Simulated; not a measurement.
# Decaying states in the gap of Ca2BrClF2, part 2 of 2

Aim: relax a made-up compound, Ca2BrClF2, and see how good a tunnel barrier it would be. It is built by putting Br for part of the Cl in the CaClF structure of space group P4/nmm, with the volume rescaled by atomic radii. The parent structure comes from the Materials Project.

PBE DFT, plane waves, PAW files (the session's first sound run).

So far, gap on path (eV): step 3 (the bulk crystal and its band edges) 5.17.

The structure was built from a prototype and need not be the compound's stable phase.

**4. Decaying states in the gap, plane (110), k-mesh 4×8×8**

This step: PBE DFT, plane waves, PAW files; complex bands by layer matching along the plane's normal.

The same crystal is laid in a cell whose first two vectors span the (110) plane (indices of the standard conventional cell, whose axes can be ordered otherwise than in the bulk input). At fixed energy and wavevector in the plane the solver finds all kz, real and complex. A few wavevectors are listed, (0, 0) and (-0.5, -0.5) in units of the plane's reciprocal vectors; the slowest state needn't be among them.

The input, input.yaml:

```yaml
crystal:
  lattice:
    - [8.45029525, 0.0, 0.0]
    - [0.0, 5.43301924, 0.0]
    - [0.0, 2.71650962, 2.71650962]
  atoms:
    - { symbol: Ca, position: [0.8340637607, 0.5, 0.5] }
    - { symbol: Ca, position: [0.1544680695, 0.0, 0.5] }
    - { symbol: Cl, position: [0.6929625291, 0.0, 0.5] }
    - { symbol: Br, position: [0.3258598437, 0.5, 0.5] }
    - { symbol: F, position: [0.9963228985, 0.5, 0.0] }
    - { symbol: F, position: [0.9963228985, 0.0, 0.0] }
kpoints:
  mp_grid: { grid: [4, 8, 8] }
scf:
  occupations: { method: fixed }
hamiltonian:
  xc: pbe
output:
  eigenvalues: true
  transmission:
    leads: [[0, 0]]
    kpoints: [[0.0, 0.0], [-0.5, -0.5]]
    e_range: [-1.0, 6.17]
    de: 0.14
```

On the command line:

```sh
dft run input.yaml --threads 2 --pin off --max-ram 4096MiB --backend cpu --events-out ev --progress --plain --runs-dir out
```

Numbers of over 12 decimals in the logs are rounded to 6 here.

What it wrote:

```text
[...]
Crystal: 6 atoms, lattice volume = 124.717 Å³
Basis set: ecut = 420 eV, 2445 PW (Γ)
Bands: 30, of which v1, the nominal top of the filled ones, is band 24 counted from 1 (23 counted from 0)
Symmetry: 8 space group operations
[...]
k-points: 45 of 256 (time reversal used)
[...]
SCF iter   1: F=—  HF=-9126.012466 eV  |F-HF|=—  |Δ(HF+E_count)|=         —  Δρ=8.26e-4  dr2=7.02e-4  ethr=1.77e-3  ⟨swp⟩=6.3  Hψ=5477  notcnv=0  defer=163
[...]
SCF iter   6: F=-9126.013636 eV  HF=-9126.013635 eV  |F-HF|=1.42e-8  |Δ(HF+E_count)|=   4.56e-7  Δρ=7.55e-6  dr2=6.24e-8  ethr=2.08e-10  ⟨swp⟩=13.6  Hψ=8314  notcnv=0
SCF 1 converged in 6 iterations: F = -9126.013636 eV  dr2 = 6.24e-8
[...]
transmission: 5 of 10 steps passed
transmission: 10 of 10 steps passed
SCF converged after 6 iterations
Free energy (F): -9126.013636 eV
[...]
Internal energy: -9126.013636 eV  (E = F + TS)
E sigma→0 (E₀):  -9126.013636 eV
Fermi energy:    3.639084 eV
[...]
--- Band table (eV; the first three rows and the last of 45) ---
  k-point 0: bands = [... 20 lower, 2.7416, 3.3412, 3.5636, 3.5636, 8.8058, 8.8792, 9.4014, 9.9360, ... 2 higher]
  k-point 1: bands = [... 20 lower, 2.5504, 3.1947, 3.2950, 3.3251, 9.3269, 9.3829, 9.6800, 10.1594, ... 2 higher]
  k-point 2: bands = [... 20 lower, 2.5314, 2.7666, 2.7707, 3.2375, 9.5358, 9.7403, 10.2537, 10.2560, ... 2 higher]
  k-point 44: bands = [... 20 lower, 2.7336, 2.9048, 3.2234, 3.6391, 9.6913, 9.6955, 9.8523, 9.9719, ... 2 higher]
--- Transmission ---
  basis      : 399 plane waves across, 5 finite elements along
  points     : 2, as listed
  energies   : 52 from -1.000000 to 6.140000 eV about the Fermi level, 0.140000 eV apart; the leads are filled to 2.583339 eV, and channels, transmission and decay are at 2.640000 eV
  crystal 0  : F2Ca2Cl1Br1, at the sites [0, 0], period 2.7165 Å: whole cells are its period
    offset         : up to 0.0000 Å between an atom of the period and one for which it stands
    channels       : 0.000000e0 a spin
    conductance    : none, the energies end too early or step too widely for 300 K: set another output.transmission.e_range or a lower de, or, where they end at an eighth of basis.ecutwfc, a higher one
    slowest decay  : 0.3861 /Å at (0.0000, 0.0000)
```

It took 2.1 min on 2 threads of AMD EPYC 7R43, shared host; peak memory 1.2 GiB.

Numbers from this step:

```yaml
free_energy: -9126.0136 eV
level_to_which_the_leads_are_filled: 2.583 eV from the Fermi level
decay_constant_at_the_filling_level_zone_centre: 0.3861 Å⁻¹
decay_constant_at_the_filling_level_slowest_listed_point: 0.3861 Å⁻¹
```

K parallel (0, 0); values up to 1.5 1/Å, a degenerate pair printed once or twice; energies at which all values exceed this have no row. Im kz of the slowest decaying states against energy, zero at the highest filled level on the SCF mesh:

```tsv
energy (eV)	decay 1 (Å⁻¹)	decay 2 (Å⁻¹)	decay 3 (Å⁻¹)	decay 4 (Å⁻¹)
-1.00	0.0940	0.326	0.532	0.547
-0.72	0.226	0.234	0.256	0.482
-0.44	0.170	0.332	0.388	0.594
-0.16	0.445	0.445	0.468	0.582
-0.02	0.101	0.122	0.438	0.483
0.12	0.183	0.221	0.453	0.510
0.40	0.265	0.325	0.480	0.550
0.68	0.313	0.386	0.500	0.578
0.96	0.344	0.427	0.514	0.598
1.24	0.365	0.455	0.524	0.612
1.52	0.379	0.474	0.530	0.622
1.80	0.388	0.486	0.532	0.627
2.08	0.391	0.491	0.532	0.630
2.36	0.391	0.491	0.529	0.630
2.78	0.383	0.483	0.520	0.624
3.06	0.373	0.472	0.511	0.616
3.34	0.359	0.456	0.499	0.606
3.62	0.341	0.436	0.485	0.592
3.90	0.318	0.409	0.467	0.576
4.18	0.289	0.375	0.445	0.555
4.46	0.252	0.332	0.419	0.530
4.74	0.202	0.274	0.387	0.498
5.02	0.123	0.187	0.345	0.458
5.30	0.288	0.404	0.445	0.535
5.58	0.194	0.320	0.390	0.471
5.86	0.105	0.316	0.371	0.429
6.14	0.0523	0.154	0.188	0.197
```

K parallel (-0.5, -0.5); values up to 1.5 1/Å, a degenerate pair printed once or twice; energies at which all values exceed this have no row. The Im kz of the slowest decaying states by energy, zero at the highest filled level on the SCF mesh:

```tsv
energy (eV)	decay 1 (Å⁻¹)	decay 2 (Å⁻¹)	decay 3 (Å⁻¹)	decay 4 (Å⁻¹)
-1.00	0.0697	0.470	0.552	0.878
-0.58	0.372	0.452	0.801	0.927
-0.30	0.467	0.563	0.708	0.900
-0.02	0.585	0.677	0.689	0.882
0.12	0.170	0.608	0.674	0.737
0.40	0.298	0.640	0.676	0.798
0.82	0.404	0.669	0.684	0.843
1.10	0.452	0.681	0.689	0.837
1.52	0.506	0.690	0.695	0.823
1.80	0.534	0.691	0.696	0.814
2.22	0.566	0.686	0.696	0.798
2.64	0.590	0.676	0.692	0.782
2.92	0.602	0.666	0.686	0.770
3.34	0.620	0.648	0.673	0.715
3.62	0.634	0.648	0.661	0.736
4.04	0.601	0.619	0.637	0.712
4.32	0.573	0.598	0.616	0.695
4.74	0.530	0.549	0.574	0.667
5.02	0.497	0.506	0.536	0.647
5.44	0.424	0.429	0.457	0.616
5.72	0.340	0.350	0.373	0.374
6.14	0.0687	0.140	0.461	0.558
```

At the listed wavevectors the last open channel is at -0.02 eV and the next at +5.30 eV on the grid. At +2.64 eV, the grid energy nearest the filling level (the middle of the gap on the SCF mesh), the slowest state at the listed wavevectors decays with κ = 0.386 Å⁻¹, its amplitude falling by e over 2.6 Å. Through 1 nm of this crystal that state's transmission falls by exp(−2 × 0.386 Å⁻¹ × 10 Å) = 4.4e-4.

**5. Decay over the two-dimensional zone**

The listed points could miss the slowest state, so one energy near mid-gap is solved on a mesh of 4×8.

input.yaml, as its differences from that of step 4:

```diff
@@ -20,6 +20,2 @@
   eigenvalues: true
-  transmission:
-    leads: [[0, 0]]
-    kpoints: [[0.0, 0.0], [-0.5, -0.5]]
-    e_range: [-1.0, 6.17]
-    de: 0.14
+  transmission: { leads: [[0, 0]], kmesh: [4, 8], e_range: [2.58, 2.59], de: 0.05 }
```

What it wrote:

```text
[...]
Crystal: 6 atoms, lattice volume = 124.717 Å³
Basis set: ecut = 420 eV, 2445 PW (Γ)
Bands: 30, of which v1, the nominal top of the filled ones, is band 24 counted from 1 (23 counted from 0)
Symmetry: 8 space group operations
[...]
k-points: 45 of 256 (time reversal used)
[...]
SCF iter   1: F=—  HF=-9126.012466 eV  |F-HF|=—  |Δ(HF+E_count)|=         —  Δρ=8.26e-4  dr2=7.02e-4  ethr=1.77e-3  ⟨swp⟩=6.3  Hψ=5477  notcnv=0  defer=163
[...]
SCF iter   6: F=-9126.013636 eV  HF=-9126.013635 eV  |F-HF|=1.42e-8  |Δ(HF+E_count)|=   4.56e-7  Δρ=7.55e-6  dr2=6.24e-8  ethr=2.08e-10  ⟨swp⟩=13.6  Hψ=8314  notcnv=0
SCF 1 converged in 6 iterations: F = -9126.013636 eV  dr2 = 6.24e-8
[...]
transmission: 16 of 60 steps passed
transmission: 32 of 60 steps passed
transmission: 48 of 60 steps passed
transmission: 60 of 60 steps passed
SCF converged after 6 iterations
Free energy (F): -9126.013636 eV
[...]
Internal energy: -9126.013636 eV  (E = F + TS)
E sigma→0 (E₀):  -9126.013636 eV
Fermi energy:    3.639084 eV
[...]
--- Band table (eV; the first three rows and the last of 45) ---
  k-point 0: bands = [... 20 lower, 2.7416, 3.3412, 3.5636, 3.5636, 8.8058, 8.8792, 9.4014, 9.9360, ... 2 higher]
  k-point 1: bands = [... 20 lower, 2.5504, 3.1947, 3.2950, 3.3251, 9.3269, 9.3829, 9.6800, 10.1594, ... 2 higher]
  k-point 2: bands = [... 20 lower, 2.5314, 2.7666, 2.7707, 3.2375, 9.5358, 9.7403, 10.2537, 10.2560, ... 2 higher]
  k-point 44: bands = [... 20 lower, 2.7336, 2.9048, 3.2234, 3.6391, 9.6913, 9.6955, 9.8523, 9.9719, ... 2 higher]
--- Transmission ---
  basis      : 399 plane waves across, 4 finite elements along
  points     : 15, standing for a mesh of 4 x 8
  energies   : 1 from 2.580000 to 2.580000 eV about the Fermi level; the leads are filled to 2.583339 eV, and channels, transmission and decay are at 2.580000 eV
[...]
channels       : 0.000000e0 a spin
    conductance    : none, crystal 0 has no channel at the energies, or these end too early or step too widely for 300 K: set another output.transmission.e_range or a lower de, or, where they end at an eighth of basis.ecutwfc, a higher one
    slowest decay  : 0.3874 /Å at (0.0000, 0.0000)
```

Elapsed: 56 s, on 2 threads; peak memory 1.3 GiB.

Numbers from this step:

| Item | Value |
| --- | --- |
| least decay constant on the mesh | 0.3874 Å⁻¹ |

Slowest decay constant (1/Å; 0 where a channel is open) over k1 and k2. At 2.5800 eV from the Fermi level.

Ten even steps from '_' (0.387) to '@' (0.587):
```
##%%@@%%
########
++++++++
--..__..
++++++++
########
##%%@@%%
@@@@@@@@
```
Columns: k1 (b1) from -0.5 to 0.25; rows upwards: k2 (b2) from -0.5 to 0.375.

The least value on the mesh is 0.387 Å⁻¹ at +2.58 eV. At that energy the listed points give about 0.387 Å⁻¹ by interpolation, so the mesh holds no clearly slower state.

**6. Complex bands, plane (100), k-mesh 6×4×6**

The same for the (100) plane, at (0, 0), (0, -0.5) and (-0.5, -0.5), to see how the decay depends on direction.

The input, input.yaml:

```yaml
crystal:
  lattice:
    - [3.841724747, 0.0, 0.0]
    - [0.0, 8.45029525, 0.0]
    - [0.0, 0.0, 3.841724747]
  atoms:
    - { symbol: Ca, position: [0.5, 0.8340637607, 0.0] }
    - { symbol: Ca, position: [0.0, 0.1544680695, 0.5] }
    - { symbol: Cl, position: [0.0, 0.6929625291, 0.5] }
    - { symbol: Br, position: [0.5, 0.3258598437, 0.0] }
    - { symbol: F, position: [0.5, 0.9963228985, 0.5] }
    - { symbol: F, position: [0.0, 0.9963228985, 0.0] }
kpoints:
  mp_grid: { grid: [6, 4, 6] }
scf:
  occupations: { method: fixed }
hamiltonian:
  xc: pbe
output:
  eigenvalues: true
  transmission:
    leads: [[0, 0]]
    kpoints: [[0.0, 0.0], [0.0, -0.5], [-0.5, -0.5]]
    e_range: [-1.0, 6.17]
    de: 0.14
```

What it wrote:

```text
[...]
Crystal: 6 atoms, lattice volume = 124.717 Å³
Basis set: ecut = 420 eV, 2445 PW (Γ)
Bands: 30, of which v1, the nominal top of the filled ones, is band 24 counted from 1 (23 counted from 0)
Symmetry: 8 space group operations
[...]
k-points: 30 of 144 (time reversal used)
[...]
SCF iter   1: F=—  HF=-9126.012345 eV  |F-HF|=—  |Δ(HF+E_count)|=         —  Δρ=8.27e-4  dr2=7.01e-4  ethr=1.77e-3  ⟨swp⟩=6.0  Hψ=3647  notcnv=0  defer=113
[...]
SCF iter   6: F=-9126.013544 eV  HF=-9126.013544 eV  |F-HF|=1.13e-8  |Δ(HF+E_count)|=   4.71e-7  Δρ=7.52e-6  dr2=6.18e-8  ethr=2.08e-10  ⟨swp⟩=13.0  Hψ=5422  notcnv=0
SCF 1 converged in 6 iterations: F = -9126.013544 eV  dr2 = 6.18e-8
[...]
transmission: 8 of 24 steps passed
transmission: 16 of 24 steps passed
transmission: 24 of 24 steps passed
SCF converged after 6 iterations
Free energy (F): -9126.013544 eV
[...]
Internal energy: -9126.013544 eV  (E = F + TS)
E sigma→0 (E₀):  -9126.013544 eV
Fermi energy:    3.639252 eV
[...]
--- Band table (eV; the first three rows and the last of 30) ---
  k-point 0: bands = [... 20 lower, 2.7416, 3.3413, 3.5637, 3.5637, 8.8058, 8.8792, 9.4014, 9.9360, ... 2 higher]
  k-point 1: bands = [... 20 lower, 2.7391, 3.0125, 3.3174, 3.5820, 9.2165, 9.3339, 9.6730, 10.1318, ... 2 higher]
  k-point 2: bands = [... 20 lower, 2.6289, 2.7347, 3.2330, 3.6191, 9.6099, 9.6668, 9.9178, 10.1536, ... 2 higher]
  k-point 29: bands = [... 20 lower, 2.1043, 2.1043, 2.7839, 3.2068, 9.8667, 10.1054, 10.5681, 10.5944, ... 2 higher]
--- Transmission ---
  basis      : 289 plane waves across, 8 finite elements along
  points     : 3, as listed
[...]
crystal 0  : Ca2Br1F2Cl1, at the sites [0, 0], period 3.8417 Å: whole cells are its period
[...]
channels       : 0.000000e0 a spin
[...]
slowest decay  : 0.3366 /Å at (0.0000, 0.0000)
```

Elapsed: 81 s, on 2 threads; peak memory 0.92 GiB.

Numbers from this step:

```
free energy                                               : -9126.0135 eV
decay constant at the filling level, zone centre          : 0.3366 Å⁻¹
decay constant at the filling level, slowest listed point : 0.3366 Å⁻¹
```

K parallel (0, 0); values up to 1.5 1/Å, a degenerate pair printed once or twice; energies at which all values exceed this have no row. Im kz of the slowest decaying states against energy, zero at the highest filled level on the SCF mesh:

```tsv
energy (eV)	decay 1 (Å⁻¹)	decay 2 (Å⁻¹)	decay 3 (Å⁻¹)	decay 4 (Å⁻¹)
-1.00	0.707	0.803	0.887	0.898
-0.72	0.156	0.171	0.684	0.819
-0.44	0.257	0.643	0.771	0.869
-0.16	0.317	0.497	0.594	0.629
-0.02	0.0771	0.334	0.638	0.761
0.12	0.141	0.350	0.557	0.648
0.40	0.209	0.376	0.645	0.688
0.68	0.251	0.395	0.654	0.706
0.96	0.280	0.409	0.663	0.716
1.24	0.301	0.419	0.669	0.721
1.52	0.316	0.425	0.672	0.722
1.80	0.327	0.428	0.673	0.721
2.08	0.334	0.428	0.670	0.716
2.36	0.337	0.425	0.665	0.709
2.78	0.335	0.416	0.653	0.694
3.06	0.330	0.406	0.642	0.681
3.34	0.322	0.394	0.628	0.666
3.62	0.310	0.378	0.612	0.644
3.90	0.293	0.357	0.592	0.610
4.18	0.271	0.331	0.570	0.570
4.46	0.241	0.298	0.524	0.544
4.74	0.196	0.252	0.469	0.514
5.02	0.121	0.179	0.402	0.479
5.30	0.319	0.439	0.447	0.554
5.58	0.202	0.370	0.387	0.493
5.86	0.237	0.311	0.410	0.673
6.14	0.120	0.176	0.194	0.263
```

K parallel (0, -0.5); values up to 1.5 1/Å, a degenerate pair printed once or twice; energies at which all values exceed this have no row. Table of Im kz of the slowest decaying states by energy, zero at the highest filled level on the SCF mesh:

```tsv
energy (eV)	decay 1 (Å⁻¹)	decay 2 (Å⁻¹)	decay 3 (Å⁻¹)	decay 4 (Å⁻¹)
-1.00	0.268	0.505	0.701	0.735
-0.58	0.0334	0.269	0.350	0.767
-0.30	0.319	0.353	0.811	0.825
-0.02	0.0888	0.377	0.468	0.833
0.12	0.154	0.389	0.505	0.510
0.40	0.224	0.408	0.569	0.753
0.82	0.283	0.430	0.625	0.890
1.10	0.308	0.440	0.649	0.880
1.52	0.333	0.449	0.671	0.863
1.80	0.344	0.452	0.680	0.850
2.22	0.354	0.451	0.684	0.821
2.64	0.356	0.445	0.680	0.788
2.92	0.354	0.438	0.674	0.764
3.34	0.346	0.423	0.658	0.724
3.62	0.337	0.410	0.644	0.695
4.04	0.316	0.385	0.616	0.645
4.32	0.296	0.364	0.594	0.606
4.74	0.251	0.325	0.531	0.553
5.02	0.196	0.292	0.463	0.510
5.44	0.222	0.317	0.421	0.455
5.72	0.127	0.197	0.343	0.401
6.14	0.104	0.114	0.294	0.526
```

K parallel (-0.5, -0.5); values up to 1.5 1/Å, a degenerate pair printed once or twice; energies at which all values exceed this have no row. Table of Im kz of the slowest decaying states by energy, zero at the highest filled level on the SCF mesh:

```tsv
energy (eV)	decay 1 (Å⁻¹)	decay 2 (Å⁻¹)	decay 3 (Å⁻¹)	decay 4 (Å⁻¹)
-1.000	0.450	0.567	0.677	0.687
-0.440	0.154	0.307	0.510	0.608
-0.020	0.381	0.657	0.666	0.676
0.540	0.242	0.440	0.697	0.730
0.960	0.302	0.468	0.716	0.753
1.520	0.348	0.489	0.730	0.771
1.940	0.369	0.496	0.734	0.777
2.500	0.385	0.498	0.729	0.776
3.060	0.388	0.490	0.715	0.764
3.480	0.385	0.478	0.697	0.749
4.040	0.371	0.453	0.663	0.719
4.460	0.353	0.426	0.628	0.688
5.020	0.317	0.375	0.564	0.601
5.440	0.273	0.317	0.496	0.497
6.000	0.117	0.128	0.267	0.278
```

At the listed wavevectors the last open channel is at -0.02 eV and the next at +5.30 eV on the grid. At +2.64 eV, the grid energy nearest the filling level (the middle of the gap on the SCF mesh), the slowest state at the listed wavevectors decays with κ = 0.337 Å⁻¹, its amplitude falling by e over 3.0 Å; the first such run, plane (110), gave 0.386 Å⁻¹.

**7. A check of the settings**

This step: PBE DFT, plane waves, PAW files; complex bands by layer matching along the plane's normal; changed: scf.mixing_beta = 0.3, scf.max_iter = 75.

This run repeats an earlier one, its twin (the complex run, plane (110)), with two settings changed (scf.mixing_beta, scf.max_iter; files written aside). The setting was drawn as a possible misstep, on purpose. Where the input is shown as a difference, that is against the step before, not the twin.

The input, input.yaml:

```yaml
crystal:
  lattice:
    - [8.45029525, 0.0, 0.0]
    - [0.0, 5.43301924, 0.0]
    - [0.0, 2.71650962, 2.71650962]
  atoms:
    - { symbol: Ca, position: [0.8340637607, 0.5, 0.5] }
    - { symbol: Ca, position: [0.1544680695, 0.0, 0.5] }
    - { symbol: Cl, position: [0.6929625291, 0.0, 0.5] }
    - { symbol: Br, position: [0.3258598437, 0.5, 0.5] }
    - { symbol: F, position: [0.9963228985, 0.5, 0.0] }
    - { symbol: F, position: [0.9963228985, 0.0, 0.0] }
kpoints:
  mp_grid: { grid: [4, 8, 8] }
scf:
  occupations: { method: fixed }
  mixing_beta: 0.3
  max_iter: 75
hamiltonian:
  xc: pbe
output:
  eigenvalues: true
  transmission:
    leads: [[0, 0]]
    kpoints: [[0.0, 0.0], [-0.5, -0.5]]
    e_range: [-1.0, 6.17]
    de: 0.14
```

What it wrote:

```text
Error: YAML parse error: error: line 17 column 3: unknown field `mixing_beta`, expected one of max_iter, algorithm, n_extra_bands, self_checks, convergence, lower_state_search, omitted_lower_state_checks, lower_solution_reach, mixing, occupations, eigensolver, initial_density, exx
  --> <input>:17:3
   |
15 | scf:
16 |   occupations: { method: fixed }
17 |   mixing_beta: 0.3
   |   ^ unknown field `mixing_beta`, expected one of max_iter, algorithm, n_extra_bands, self_checks, convergence, lower_state_search, omitted_lower_state_checks, lower_solution_reach, mixing, occupations, eigensolver, initial_density, exx
18 |   max_iter: 75
19 | hamiltonian:
   |
```

It took 0.04 s on 2 threads; peak memory 0.028 GiB.

The program refused the input before any cycle.

The program's message: “Error: YAML parse error: error: line 17 column 3: unknown field `mixing_beta`, expected one of max_iter, algorithm, n_extra_bands, self_checks, convergence, lower_state_search, omitted_lower_state_che …”

The change that led to it: scf.mixing_beta = 0.3.

**8. Outcome**

| Property | Result |
| --- | --- |
| band gap | 5.17 eV |
| least decay constant at mid-gap, normal to (110) | 0.386 Å⁻¹ |
| least decay constant at mid-gap, normal to (100) | 0.337 Å⁻¹ |
| least decay constant on a mesh, normal to (110) | 0.387 Å⁻¹ |

**Reading.** With PBE, the slowest decay at the wavevectors tried is κ = 0.337 Å⁻¹, normal to (100). Through such a film the transmission near mid-gap falls as exp(−2κd), a factor of ten every 3.4 Å. The directions tried decay at nearly the same rate. A free electron under a barrier of half the gap would need a mass of 0.17 mₑ to decay at this rate. The compound is made up by substitution; its stability against other phases and against distortions of the cell's symmetry was not tested. A semilocal functional narrows gaps, so real decay constants are likely larger.

[Logs are printed without paths, hosts, clocks, repeated set-up lines and the standing remarks that a program may print on its own settings, such as how far it seeks lower states.]

[Hosts, paths, dates, database ids (printed as entryN), source tags and the programs' standing remarks are cut or masked in the printed files.]

[New means built here by substitution; the compound itself may be known and measured.]
